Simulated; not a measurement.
# SnPt (model cell, started as CsCl type): a soft mode frozen in, part 2 of 2

Aim: this structure of SnPt (model cell, started as CsCl type) is to be tested for unstable modes, and one is followed downhill.

DFT PBE, scalar-relativistic, plane waves, PAW.

So far, highest frequency on the path or at a solved wavevector (cm⁻¹): step 2 (the dispersion) 156. Also lowest frequency on the path (cm⁻¹): step 2 -45.0.

The structure was built from a prototype and need not be the compound's stable phase.

## (4) The mode frozen in, largest atomic shift 0.22 Å

The atoms are moved along the unstable eigenvector, the largest shift by 0.22 Å, with the cell fixed.

input.yaml

```yaml
crystal:
  lattice:
    - [-3.3808514485, 0.0, 0.0]
    - [0.0, -3.3808514485, -3.3808514485]
    - [0.0, -3.3808514485, 3.3808514485]
  atoms:
    - { symbol: Pt, position: [0.0, 0.4978869572, 0.4540354332] }
    - { symbol: Pt, position: [0.0, 1.0021130428, 1.0459645668] }
    - { symbol: Sn, position: [0.5, -0.0010840794, 0.5235817471] }
    - { symbol: Sn, position: [0.5, 0.5010840794, -0.0235817471] }
kpoints:
  mp_grid: { grid: [12, 8, 8] }
hamiltonian:
  xc: pbe
scf:
  occupations: { method: methfessel_paxton, width: 0.15 }
output:
  forces: true
  stress: true
  eigenvalues: true
```

Launch:

```bash
> dft run input.yaml --threads 4 --pin off --max-ram 7168MiB --backend cpu --events-out ev --progress --plain --runs-dir out
```

Numbers of over 12 decimals in the logs are rounded to 6 here.

Output:

```text
[...]
Crystal: 4 atoms, lattice volume = 77.287 Å³
Basis set: ecut = 420 eV, 1507 PW (Γ), exchange–correlation on 48×64×64 points (8 copies of the dense FFT grid, shifted against one another)
Bands: 39, of which v1, the nominal top of the filled ones, is band 32 counted from 1 (31 counted from 0)
Symmetry: 4 space group operations
[...]
k-points: 238 of 768
[...]
k-point 0: bands = [... 28 lower, 14.9298, 15.1565, 15.2873, 17.0202, 17.2276, 19.1411, 19.4965, 19.7913, ... 3 higher]
  k-point 1: bands = [... 28 lower, 14.9115, 14.9706, 15.4285, 17.1178, 17.7626, 18.8966, 19.4081, 19.5441, ... 3 higher]
  k-point 2: bands = [... 28 lower, 14.5608, 14.8648, 15.7978, 16.8963, 18.2002, 18.9520, 19.4633, 20.1113, ... 3 higher]
  k-point 237: bands = [... 28 lower, 14.4773, 14.5295, 15.6686, 15.6738, 17.0939, 17.1226, 17.3696, 17.3761, ... 3 higher]
[key lines of the parts left out:]
SCF converged after 6 iterations
Free energy (F): -37095.325778 eV
Fermi energy:    17.088424 eV
P = ⅓ Tr σ = 0.7759 GPa (7.759 kbar)
```

It took 9.9 s on 4 threads of Intel Xeon Platinum 8259CL at 2.50GHz (Skylake/Cascade Lake), shared host; peak memory 0.8 GiB; 31 s of CPU time.

Numbers from this step:

```yaml
pressure: 0.7759 GPa
energy_from_the_undistorted_cell: -7.931 meV/atom
```

The energy, extrapolated to zero smearing, is -7.93 meV/atom against the undistorted cell.

The run ends at a pressure of 0.78 GPa, with forces up to 0.020 eV/Å.

## (5) Energy along the mode, all amplitudes (two of the runs are shown above)

An imaginary frequency means negative curvature, so the energy should fall and then rise again as anharmonic terms take over.

This step gave:

```
depth at the lowest point sampled  : 7.931 meV/atom
largest atomic shift at that point : 0.22 Å
```

Energy from the parent against largest atomic shift:

| largest atomic shift (Å) | energy from the parent (meV/atom) |
| --- | --- |
| 0.000 | 0 |
| 0.040 | -0.732 |
| 0.080 | -2.52 |
| 0.140 | -5.77 |
| 0.220 | -7.93 |
| 0.320 | -1.67 |
| 0.450 | 33.3 |

Displacement at unit largest shift by atom:

| atom | x (Å) | y (Å) | z (Å) | size |
| --- | --- | --- | --- | --- |
| Pt1 | 0.00 | 0.74 | -0.67 | 1.00 |
| Pt2 | 0.00 | -0.74 | 0.67 | 1.00 |
| Sn3 | 0.00 | -0.35 | 0.38 | 0.51 |
| Sn4 | 0.00 | 0.35 | -0.38 | 0.51 |

The lowest of the steps tried is at 0.22 Å, 7.93 meV/atom below the parent; the bottom of the well need not coincide with a step.

## (6) Relaxing from the distorted cell

Starting from the lowest point found, all atoms and the cell are let go, so that strain and other modes of the same symmetry can join in.

input.yaml: that of step 4 with these lines changed.

```diff
@@ -20 +20,6 @@
   eigenvalues: true
+relax:
+  adjacent_minimum: "off"
+  f_tol: 0.002
+  max_steps: 120
+  cell: { stress_tol: 0.03 }
```

Output:

```text
[...]
Crystal: 4 atoms, lattice volume = 77.287 Å³
Basis set: ecut = 420 eV, 1507 PW (Γ), exchange–correlation on 48×64×64 points (8 copies of the dense FFT grid, shifted against one another)
Bands: 39, of which v1, the nominal top of the filled ones, is band 32 counted from 1 (31 counted from 0)
Symmetry: 4 space group operations
[...]
k-points: 238 of 768
[...]
SCF iter   1: F=—  HF=-37095.325543 eV  |F-HF|=—  |Δ(HF+E_count)|=         —  Δρ=3.20e-3  dr2=5.46e-3  ethr=1.77e-3  ⟨swp⟩=6.8  Hψ=37139  notcnv=0
[...]
SCF iter   6: F=-37095.325778 eV  HF=-37095.325778 eV  |F-HF|=7.39e-9  |Δ(HF+E_count)|=   5.57e-8  S|Δr|=    0.00e0  Δρ=4.98e-6  dr2=2.05e-8  ethr=1.56e-10  ⟨swp⟩=8.5  Hψ=40293  notcnv=0
SCF 1 converged in 6 iterations: F = -37095.325778 eV  dr2 = 2.05e-8
[...]
relax step   1: F+E_penalty+E_count = -37095.32577799 eV  Δ(F+E_penalty+E_count) = +0.000e0 eV  max|allowed force component| = 1.991e-2 eV/Å  Δτ_max = 0.0000 Å  P = +0.776 GPa  Ω = 77.287 Å³  (6 SCF iters, dr2 threshold 1.00e-7 eV, accepted)
Crystal: 4 atoms, lattice volume = 78.659 Å³
Basis set: ecut = 420 eV, 1515 PW (Γ), exchange–correlation on 48×64×64 points (8 copies of the dense FFT grid, shifted against one another)
[...]
SCF iter   5: F=-37095.336452 eV  HF=-37095.336452 eV  |F-HF|=2.41e-7  |Δ(HF+E_count)|=   2.55e-7  S|Δr|=    0.00e0  Δρ=1.76e-5  dr2=3.53e-7  ethr=6.25e-10  ⟨swp⟩=3.7  Hψ=39410  notcnv=0
SCF 2 converged in 5 iterations: F = -37095.336452 eV  dr2 = 3.53e-7
relax step   2: F+E_penalty+E_count = -37095.33645190 eV  Δ(F+E_penalty+E_count) = -1.067e-2 eV  max|allowed force component| = 2.794e-2 eV/Å  Δτ_max = 0.0125 Å  P = -1.393 GPa  Ω = 78.659 Å³  energy of the carried Pulay correction = -6.476e-4 eV  (5 SCF iters, dr2 threshold 4.00e-7 eV, accepted)
Crystal: 4 atoms, lattice volume = 77.737 Å³
[...]
SCF iter   5: F=-37095.341243 eV  HF=-37095.341243 eV  |F-HF|=6.13e-8  |Δ(HF+E_count)|=   2.65e-7  S|Δr|=    0.00e0  Δρ=1.48e-5  dr2=1.88e-7  ethr=6.25e-10  ⟨swp⟩=6.4  Hψ=38591  notcnv=0
SCF 3 converged in 5 iterations: F = -37095.341243 eV  dr2 = 1.88e-7
relax step   3: F+E_penalty+E_count = -37095.34124338 eV  Δ(F+E_penalty+E_count) = -4.791e-3 eV  max|allowed force component| = 4.049e-2 eV/Å  Δτ_max = 0.0198 Å  P = -0.117 GPa  Ω = 77.737 Å³  energy of the carried Pulay correction = -2.138e-4 eV  (5 SCF iters, dr2 threshold 4.00e-7 eV, accepted)
[... from here on, the SCF cycles and remarks between the steps are left out ...]
relax step   4: F+E_penalty+E_count = -37095.34187985 eV  Δ(F+E_penalty+E_count) = -6.365e-4 eV  max|allowed force component| = 7.893e-3 eV/Å  Δτ_max = 0.0114 Å  P = +0.021 GPa  Ω = 77.660 Å³  energy of the carried Pulay correction = -1.769e-4 eV  (5 SCF iters, dr2 threshold 1.02e-7 eV, accepted)
relax step   5: F+E_penalty+E_count = -37095.34189680 eV  Δ(F+E_penalty+E_count) = -1.695e-5 eV  max|allowed force component| = 5.647e-3 eV/Å  Δτ_max = 0.0007 Å  P = -0.000 GPa  Ω = 77.668 Å³  energy of the carried Pulay correction = -1.808e-4 eV  (4 SCF iters, dr2 threshold 1.45e-8 eV, accepted)
relax step   6: F+E_penalty+E_count = -37095.34192660 eV  Δ(F+E_penalty+E_count) = -2.980e-5 eV  max|allowed force component| = 2.033e-3 eV/Å  Δτ_max = 0.0014 Å  P = +0.003 GPa  Ω = 77.660 Å³  energy of the carried Pulay correction = -1.772e-4 eV  (5 SCF iters, dr2 threshold 3.05e-9 eV, accepted)
relax step   7: F+E_penalty+E_count = -37095.34195861 eV  Δ(F+E_penalty+E_count) = -3.200e-5 eV  max|allowed force component| = 3.932e-3 eV/Å  Δτ_max = 0.0025 Å  P = +0.004 GPa  Ω = 77.658 Å³  energy of the carried Pulay correction = -1.760e-4 eV  (6 SCF iters, dr2 threshold 2.58e-10 eV, accepted)
relax step   8: F+E_penalty+E_count = -37095.34200314 eV  Δ(F+E_penalty+E_count) = -4.453e-5 eV  max|allowed force component| = 3.722e-4 eV/Å  Δτ_max = 0.0025 Å  P = -0.005 GPa  Ω = 77.710 Å³  energy of the carried Pulay correction = -2.010e-4 eV  (6 SCF iters, dr2 threshold 9.66e-10 eV, accepted)
relax step   9: F+E_penalty+E_count = -37095.34200477 eV  Δ(F+E_penalty+E_count) = -1.628e-6 eV  max|allowed force component| = 2.024e-3 eV/Å  Δτ_max = 0.0056 Å  P = +0.043 GPa  Ω = 77.772 Å³  energy of the carried Pulay correction = -2.303e-4 eV  (8 SCF iters, accepted)
relax step  10: F+E_penalty+E_count = -37095.34198312 eV  Δ(F+E_penalty+E_count) = +2.165e-5 eV  max|allowed force component| = 8.283e-3 eV/Å  Δτ_max = 0.0039 Å  P = -0.066 GPa  Ω = 77.812 Å³  energy of the carried Pulay correction = -2.493e-4 eV  (5 SCF iters, dr2 threshold 9.79e-9 eV, rejected (line search))
relax step  11: F+E_penalty+E_count = -37095.34199252 eV  Δ(F+E_penalty+E_count) = +1.225e-5 eV  max|allowed force component| = 6.050e-3 eV/Å  Δτ_max = 0.0015 Å  P = -0.018 GPa  Ω = 77.814 Å³  energy of the carried Pulay correction = -2.500e-4 eV  (8 SCF iters, accepted)
relax step  12: F+E_penalty+E_count = -37095.34200923 eV  Δ(F+E_penalty+E_count) = -1.672e-5 eV  max|allowed force component| = 9.291e-3 eV/Å  Δτ_max = 0.0047 Å  P = +0.064 GPa  Ω = 77.708 Å³  energy of the carried Pulay correction = -1.997e-4 eV  (6 SCF iters, dr2 threshold 2.34e-9 eV, rejected (line search))
relax step  13: F+E_penalty+E_count = -37095.34200938 eV  Δ(F+E_penalty+E_count) = -1.686e-5 eV  max|allowed force component| = 9.101e-3 eV/Å  Δτ_max = 0.0029 Å  P = -0.018 GPa  Ω = 77.776 Å³  energy of the carried Pulay correction = -2.322e-4 eV  (8 SCF iters, rejected (line search))
relax step  14: F+E_penalty+E_count = -37095.34201643 eV  Δ(F+E_penalty+E_count) = -2.392e-5 eV  max|allowed force component| = 3.887e-4 eV/Å  Δτ_max = 0.0014 Å  P = -0.002 GPa  Ω = 77.790 Å³  energy of the carried Pulay correction = -2.387e-4 eV  (7 SCF iters, accepted)
Basis set: ecut = 420 eV, 1521 PW (Γ), exchange–correlation on 48×64×72 points (8 copies of the dense FFT grid, shifted against one another)
[...]
SCF iter   5: F=-37095.342334 eV  HF=-37095.342334 eV  |F-HF|=0.00e0  |Δ(HF+E_count)|=  2.18e-11  S|Δr|=    0.00e0  Δρ=7.80e-8  dr2=2.82e-12  ethr=1.00e-12  ⟨swp⟩=6.6  Hψ=40518  notcnv=0
SCF 15 converged in 5 iterations: F = -37095.342334 eV  dr2 = 2.82e-12
relax step  15: F+E_penalty+E_count = -37095.34233412 eV  Δ(F+E_penalty+E_count) = -3.177e-4 eV  max|allowed force component| = 2.283e-4 eV/Å  Δτ_max = 0.0000 Å  P = -0.004 GPa  Ω = 77.790 Å³  stress off target by 1.30e-2 GPa  SCF on the basis re-selected at this cell (its energy is not comparable with the rows above)  (5 SCF iters)
basis re-selected at this cell: Δ(F+E_penalty+E_count) = -3.177e-4 eV, ΔP = -0.002 GPa vs the last step (what re-selecting the basis moved, of the pressure what is left beyond the Pulay correction that the steps carried, after the strain that the cell walked since its last selection, with what the two solves' SCF thresholds leave and, on support functions, any second-order correction that the steps lacked; it is no measure of the basis error at this ecutwfc). The dense FFT grid was sized anew with the basis: this SCF ran on 24×32×36 points, the steps before it on 24×32×32, so part of this shift can come from that change (see relax.cell in the input reference). [rest of the remark cut]
SCF converged after 5 iterations
[...]
Free energy (F): -37095.342334 eV
[...]
Internal energy: -37095.342414 eV  (E = F + TS)
E sigma→0 (E₀):  -37095.342354 eV
Entropy (-TS):   0.000080 eV (0.020 meV/atom)
Fermi energy:    16.935395 eV
[...]
--- Forces (eV/Å), atoms counted from 1 ---
  atom   1  Pt     0.00000000    -0.00007903     0.00022825
  atom   2  Pt     0.00000000     0.00007903    -0.00022825
  atom   3  Sn     0.00000000    -0.00021953     0.00018193
  atom   4  Sn     0.00000000     0.00021953    -0.00018193
  max |Σ_I F_I| component: 0.00e0 eV/Å
--- Stress (GPa, compression-positive) ---
       -0.013002       0.000000       0.000000
        0.000000       0.000866      -0.003607
        0.000000      -0.003607      -0.001061
  P = ⅓ Tr σ = -0.0044 GPa (-0.044 kbar)
--- Band table (eV; the first three rows and the last of 238) ---
  k-point 0: bands = [... 28 lower, 14.8332, 14.9765, 14.9969, 16.5691, 17.0345, 19.1740, 19.3910, 19.6307, ... 3 higher]
  k-point 1: bands = [... 28 lower, 14.7806, 14.8197, 15.1457, 16.9329, 17.2571, 18.6519, 19.1778, 19.8600, ... 3 higher]
  k-point 2: bands = [... 28 lower, 14.4536, 14.7851, 15.5180, 16.7230, 18.0981, 18.6574, 18.8082, 20.4777, ... 3 higher]
  k-point 237: bands = [... 28 lower, 14.3791, 14.3793, 15.6006, 15.6007, 16.9125, 16.9127, 17.3833, 17.3835, ... 3 higher]
--- Relaxed structure (14 steps of the walk, 11 accepted, 1 SCFs on fresh bases) ---
  F+E_penalty+E_count = -37095.34233412 eV   max|allowed force component| = 2.283e-4 eV/Å   (the final SCF, on the basis selected at the relaxed cell)
  cell:  # Å, volume = 77.7900 Å³
    - [-3.304077, 0.0, 0.0]
    - [0.0, -3.379994, -3.380098]
    - [0.0, -3.482687, 3.482791]
  atoms:
    - { symbol: Pt, position: [0.0, 0.500012, 0.450404] }
    - { symbol: Pt, position: [0.0, 0.999988, 1.049596] }
    - { symbol: Sn, position: [0.5, 3.7204631286869017e-6, 0.524642] }
    - { symbol: Sn, position: [0.5, 0.499996, -0.024642] }
```

The job ended after 2.6 min (4 threads; peak memory 0.87 GiB; 8.5 min of CPU time).

The steps of the relaxation:

| step | energy less that of the first step (eV) | largest force component (eV/Å) | pressure (GPa) | volume (Å³) |
| --- | --- | --- | --- | --- |
| 1 | 0.0000 | 0.0199 | 0.78 | 77.29 |
| 2 | -0.0107 | 0.0279 | -1.39 | 78.66 |
| 3 | -0.0155 | 0.0405 | -0.12 | 77.74 |
| 4 | -0.0161 | 0.0079 | 0.02 | 77.66 |
| 5 | -0.0161 | 0.0056 | 0.00 | 77.67 |
| 6 | -0.0161 | 0.0020 | 0.00 | 77.66 |
| 7 | -0.0162 | 0.0039 | 0.00 | 77.66 |
| 8 | -0.0162 | 0.0004 | -0.01 | 77.71 |
| 9 | -0.0162 | 0.0020 | 0.04 | 77.77 |
| 10 | -0.0162 | 0.0083 | -0.07 | 77.81 |
| 11 | -0.0162 | 0.0060 | -0.02 | 77.81 |
| 12 | -0.0162 | 0.0093 | 0.06 | 77.71 |
| 13 | -0.0162 | 0.0091 | -0.02 | 77.78 |
| 14 | -0.0162 | 0.0004 | 0.00 | 77.79 |
| 15* | -0.0166 | 0.0002 | 0.00 | 77.79 |

Relaxation steps marked * repeat the geometry before them on a plane-wave basis chosen anew for their cell, so energy and pressure can jump there. Relaxation steps 10, 12, 13 were tried and not accepted.

Forces are held to the 4 operations that the run works with; a distortion that breaks them can't arise in this run.

| cell as run | before | after | change |
| --- | --- | --- | --- |
| a (Å) | 3.381 | 3.304 | -2.3 % |
| b (Å) | 4.781 | 4.780 | -0.0 % |
| c (Å) | 4.781 | 4.925 | +3.0 % |
| volume (Å³/atom) | 19.32 | 19.45 | +0.7 % |

The atoms that moved most (Å, as changes of fractional coordinates times the final cell):

| atom | dx | dy | dz | length |
| --- | --- | --- | --- | --- |
| Pt1 | 0.000 | 0.005 | -0.020 | 0.021 |
| Pt2 | 0.000 | -0.005 | 0.020 | 0.021 |
| Sn4 | 0.000 | 0.007 | 0.000 | 0.007 |
| Sn3 | 0.000 | -0.007 | 0.000 | 0.007 |

The relaxed structure:

```xyz
4
Lattice="-3.3041 0.0000 0.0000 0.0000 -3.3800 -3.3801 0.0000 -3.4827 3.4828" Properties=species:S:1:pos:R:3 pbc="T T T"
Pt    0.0000   -3.2587   -0.1214
Pt    0.0000   -7.0354    0.2755
Sn   -1.6520   -1.8272    1.8272
Sn   -1.6520   -1.6042   -1.7759
```

This step gave:

| Property | Result |
| --- | --- |
| pressure | -0.004399 GPa |
| volume per atom | 19.45 Å³ |

The distorted start has space group P2/m; the relaxation ends in Pmma.

## (7) Modes of the new phase, k-mesh 12×8×8

A relaxed structure may still be a saddle point, so its zone-centre modes are computed. No field response is asked, since the mesh shows no gap.

input.yaml, the sections that differ from step 6:

```yaml
crystal:
  lattice:
    - [-3.3040771976, 0.0, 0.0]
    - [0.0, -3.3799943767, -3.3800975387]
    - [0.0, -3.4826874269, 3.482790589]
  atoms:
    - { symbol: Pt, position: [0.0, 0.5000116902, 0.4504043196] }
    - { symbol: Pt, position: [0.0, 0.9999883098, 1.0495956804] }
    - { symbol: Sn, position: [0.5, 3.7205e-06, 0.5246418939] }
    - { symbol: Sn, position: [0.5, 0.4999962795, -0.0246418939] }
output:
  eigenvalues: true
phonons:
  method: dfpt
# kpoints, hamiltonian, scf: as in step 6
# relax: removed
```

Output:

```text
zone centre: on kpoints.mp_grid the ground state, and the responses unless they are solved on pairs of k-points, stand on 238 of the mesh's 768 k-points, reduced under 2 symmetry operations, with k and −k counted as one. Each operation leaves every solved displacement unchanged or reverses it
[...]
Crystal: 4 atoms, lattice volume = 77.790 Å³
Basis set: ecut = 420 eV, 1521 PW (Γ), exchange–correlation on 48×64×72 points (8 copies of the dense FFT grid, shifted against one another)
Bands: 39, of which v1, the nominal top of the filled ones, is band 32 counted from 1 (31 counted from 0)
Symmetry: 4 space group operations
k-points: 238 of 768 (irreducible under 2 space group operations, time reversal used)
[...]
SCF iter   1: F=—  HF=-37095.341788 eV  |F-HF|=—  |Δ(HF+E_count)|=         —  Δρ=2.98e-3  dr2=4.48e-3  ethr=1.77e-3  ⟨swp⟩=6.7  Hψ=37092  notcnv=0  defer=1
[...]
SCF iter  10: F=-37095.342334 eV  HF=-37095.342334 eV  |F-HF|=1.46e-11  |Δ(HF+E_count)|=  2.18e-11  S|Δr|=    0.00e0  Δρ=3.55e-8  dr2=8.93e-13  ethr=1.00e-12  ⟨swp⟩=9.4  Hψ=45264  notcnv=0
SCF 1 converged in 10 iterations: F = -37095.342334 eV  dr2 = 8.93e-13
[...]
DFPT response loops at Γ: preconditioner auto → Kerker (q_TF=auto, 2.641 Å⁻¹) (partly filled bands, converged f_vac=0.000); β = 1.00, the filter's whole step (`scf.mixing.beta` (0.50) is not read by the response loops under this deck's `scf.mixing.preconditioner`; to damp them name `kerker` or `kerker_dos`, under which they read `scf.mixing.beta`, and type it under 1.00, their step now; both keys bind the ground state too); Broyden in place of MSR1
SCF converged after 10 iterations
[...]
Free energy (F): -37095.342334 eV
[...]
Internal energy: -37095.342414 eV  (E = F + TS)
E sigma→0 (E₀):  -37095.342354 eV
Entropy (-TS):   0.000080 eV (0.020 meV/atom)
Fermi energy:    16.935395 eV
[...]
--- Band table (eV; the first three rows and the last of 238) ---
  k-point 0: bands = [... 28 lower, 14.8332, 14.9765, 14.9969, 16.5691, 17.0345, 19.1740, 19.3910, 19.6307, ... 3 higher]
  k-point 1: bands = [... 28 lower, 14.7806, 14.8197, 15.1457, 16.9329, 17.2571, 18.6519, 19.1778, 19.8600, ... 3 higher]
  k-point 2: bands = [... 28 lower, 14.4536, 14.7851, 15.5180, 16.7230, 18.0981, 18.6574, 18.8082, 20.4777, ... 3 higher]
  k-point 237: bands = [... 28 lower, 14.3791, 14.3793, 15.6006, 15.6007, 16.9125, 16.9127, 17.3833, 17.3835, ... 3 higher]
--- Phonons (Γ-DFPT): 6 representative perturbations + reference, on 238 of 768 k-points (Σ response iterations 18) ---
  k mesh reduced under 2 symmetry operations, with k and −k counted as one. Each operation leaves every solved displacement unchanged or reverses it
  ASR residual: 7.022e-5 → 0.000e0 eV/Å²; symmetrization residual: 5.637e-5 eV/Å²
  ASR residual per site (eV/Å²): 7.02e-5 7.02e-5 4.46e-5 4.46e-5
  Γ frequencies (cm⁻¹): 0.00 0.00 0.00 17.82 46.37 49.51 49.70 71.68 72.08 77.68 128.44 129.31
  non-analytic LO–TO correction: not included (Born effective charges unavailable; polar crystals: no LO–TO splitting at Γ)
```

Run time: 2.2 min. Hardware: 4 threads; peak memory 2.4 GiB; 7 min of CPU time.

This step gave:

| Quantity | Value |
| --- | --- |
| sum-rule residual before enforcement | 7.02e-5 eV/Å² |
| point group | 2/m |
| highest optical mode at the zone centre (no LO-TO term) | 129.3 cm⁻¹ |
| lowest optical zone-centre mode | 17.82 cm⁻¹ |

Patterns of degenerate modes are one choice out of their space. Modes at Γ, with each element's share of the kinetic energy:

| mode | frequency (cm⁻¹) | symmetry | Pt % | Sn % |
| --- | --- | --- | --- | --- |
| 1 | 0.0 | acoustic | 62 | 38 |
| 2 | 0.0 | acoustic | 62 | 38 |
| 3 | 0.0 | acoustic | 62 | 38 |
| 4 | 17.8 | Bg | 100 | 0 |
| 5 | 46.4 | Ag | 83 | 17 |
| 6 | 49.5 | not assigned | 0 | 100 |
| 7 | 49.7 | not assigned | 89 | 11 |
| 8 | 71.7 | not assigned | 38 | 62 |
| 9 | 72.1 | not assigned | 38 | 62 |
| 10 | 77.7 | Bu | 38 | 62 |
| 11 | 128.4 | not assigned | 11 | 89 |
| 12 | 129.3 | not assigned | 17 | 83 |

Displacements in mode 4 (17.8 cm⁻¹), the largest set to 1:
```
Pt1  1.00  0.00  0.00
Pt2 -1.00  0.00  0.00
Sn3 -0.01  0.00  0.00
Sn4  0.01  0.00  0.00
```

Displacements in mode 11 (128.4 cm⁻¹), the largest set to 1:
```
Pt1  0.00  0.28 -0.27
Pt2  0.00 -0.28  0.27
Sn3  0.00  0.98 -1.00
Sn4  0.00 -0.98  1.00
```

Before it was imposed, the acoustic sum rule was missed by 7.0e-5 eV/Å². Small misses are needed for a sound result but don't prove that mesh and cutoff are converged. The lowest optical mode is real, 17.8 cm⁻¹.

## (8) Summary of results

| Property | Result |
| --- | --- |
| unstable mode of the parent | q = (0, -0.5, -0.5), 45i cm⁻¹ |
| depth at the lowest point sampled | 7.93 meV/atom |
| largest atomic shift at that point | 0.22 Å |
| space group reached (within 0.01 Å) | Pmma |
| energy gained over the parent (first relaxation, on the mesh of the frozen mode) | 12.2 meV/atom |
| volume per atom, phase reached | 19.4 Å³ |
| lowest optical zone-centre mode, phase reached | 17.8 cm⁻¹ |
| highest optical mode at the zone centre (no LO-TO term), phase reached | 129 cm⁻¹ |

In words: Along this mode the structure falls into Pmma, 12.2 meV/atom below the parent. At the parent's cell the well is 7.931 meV/atom deep on the steps tried, with its lowest point at a shift of 0.22 Å. Relaxing atoms and cell changes the gain by +4.23 meV/atom against the lowest step (energies at zero smearing). The new phase has no imaginary mode at the zone centre of its cell; other wavevectors were not checked. Of the 4 patterns followed to their end from this parent, this one ends 22.8 meV/atom above the lowest, Cmcm. Each path keeps the symmetry of its pattern, so a lower phase may lie along a pattern not tried. With no gap, or one that is small against the smearing, the frequencies hang on the k mesh and the smearing, most of all near Kohn anomalies. Spin-orbit coupling is left out, which can matter for the heavy elements here. The starting cell was built on a prototype and not taken from a measurement, so the phase need not exist.

[Logs are printed without paths, hosts, clocks, repeated set-up lines and the standing remarks that a program may print on its own settings, such as how far it seeks lower states.]

[Hosts, paths, dates, database ids (printed as entryN), source tags and the programs' standing remarks are cut or masked in the printed files.]
